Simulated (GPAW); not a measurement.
BAs (honeycomb monolayer), treated twice.

The cell holds 2 atoms: 1 B and 1 As. Its edges and angles: a = 3.391 Å, b = 3.391 Å, c = 11.400 Å, α = 90.0°, β = 90.0°, γ = 120.0°. Vacuum lies along c.

```
B As
1.0
     3.39120    0.00000    0.00000
    -1.69560    2.93687    0.00000
     0.00000    0.00000   11.40000
B As
1 1
Direct
  0.33333 0.66667 0.50000
  0.66667 0.33333 0.50000
```

The structure was relaxed with PBE. The runs that relaxed it are not among those shown.

The first (GPAW, one-shot HSE06 on PBE, PAW, 12×12×1 mesh, static) moved the gap on the mesh from 0.76 eV to 1.19 eV.

What gap does the second give (GPAW, G0W0 on PBE, extrapolated in the cutoff, PAW, 12×12×1 mesh, screening to 100 eV, full frequency, Hilbert transform)?

1.46 eV, that is +0.27 eV from the first. The hybrid holds a fixed share of exchange, while G0W0 computes the screening of this system.

These stock PAW sets were not made for GW; the filled d or f shell of As lies in the frozen core, which bears on start and correction.

In the G0W0, extrapolated in the cutoff run levels were corrected at 2 k points alone, so a gap called «on the mesh» is the least over those, and an edge elsewhere would be missed.

Measured cost of this study's runs, whether or not they are used above (GPAW, BAs, 2 atoms, k-mesh 12×12×1, cutoff 600 eV), all on 8 MPI ranks of Intel Xeon 6975P-C (Granite Rapids), shared host:

| run | level | bands | screening cutoff | frequencies | wall time |
| --- | --- | --- | --- | --- | --- |
| SCF | PBE | – | – | – | 5.6 s |
| states at fixed density | PBE | 267 | – | – | 71 s |
| hybrid levels | HSE06 on PBE | – | – | – | 7 s |
| G0W0 | PBE | – | 100 eV | full frequency | 18 min |

Each time is that of one step. Some steps read the files of earlier runs, which need not all be listed here.

[Paths, hosts, dates, memory and timing lines, banners, echoed tables and standing remarks are left out of the program output.]

[Logs are printed without paths, hosts, clocks, repeated set-up lines and the standing remarks that a program may print on its own settings, such as how far it seeks lower states.]

[Runs of the session that timed out or met a known fault of the program may be left out.]

[Hosts, paths, dates, database ids (printed as entryN), source tags and the programs' standing remarks are cut or masked in the printed files.]
